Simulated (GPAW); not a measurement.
Records of electronic-structure calculations.

```
! title: Settings that the conductance of a Sc chain with one bond drawn out by 1.4 Å needs
! method: GPAW LCAO, PAW setups; Landauer transmission from Green's functions with principal layers (ASE), zero bias (and 1 further level or step)
! program: GPAW 26.7.0
! settings of one run: DZP basis, LDA, grid spacing 0.2 Å, smearing width 0.1 eV, energies (-3, 3, 0.075) eV, broadening 0.0001 eV, 1×1×3 SCF mesh, 10 k-points along the leads, period 11.2 Å, temperature 500 K, bias (0.1, 0.2, 0.5, 1, 1.5, 2) V, stretch 1.4 Å
! cost: 17 runs, 1.6 h in all on 2 threads of Intel Xeon Platinum 8259CL at 2.50GHz (Skylake/Cascade Lake), shared host (the runs of this entry)
! notes: The geometry was built from estimated bond lengths and not relaxed, so the numbers describe this model structure. The run had no spin polarisation, so a magnetic state, which chains and small molecules with open shells often have, wasn’t tested. The currents use the zero-bias T(E) throughout, which holds only while the bias is small against the distance to the nearest feature.
! conductance at the base settings: 1.12 G₀
! range over the lead periods between scatterer and principal layer (0 to 6): 1.12 to 1.13 G₀
! range over the grid spacing (0.14 to 0.3 Å): 1.12 to 1.12 G₀
! range over the periods in a principal layer (2 to 5): 1.04 to 1.12 G₀
! range over the density threshold (1.0e-4 to 0.1): 1.12 to 1.29 G₀
CELL_PARAMETERS angstrom
9.00000 0.00000 0.00000
0.00000 9.00000 0.00000
0.00000 0.00000 35.00000
ATOMIC_POSITIONS crystal
Sc 0.50000 0.50000 0.04000
Sc 0.50000 0.50000 0.12000
Sc 0.50000 0.50000 0.20000
Sc 0.50000 0.50000 0.28000
Sc 0.50000 0.50000 0.36000
Sc 0.50000 0.50000 0.44000
Sc 0.50000 0.50000 0.56000
Sc 0.50000 0.50000 0.64000
Sc 0.50000 0.50000 0.72000
Sc 0.50000 0.50000 0.80000
Sc 0.50000 0.50000 0.88000
Sc 0.50000 0.50000 0.96000
```

[Logs are printed without paths, hosts, clocks, repeated set-up lines and the standing remarks that a program may print on its own settings, such as how far it seeks lower states.]

[Hosts, paths, dates, database ids (printed as entryN), source tags and the programs' standing remarks are cut or masked in the printed files.]
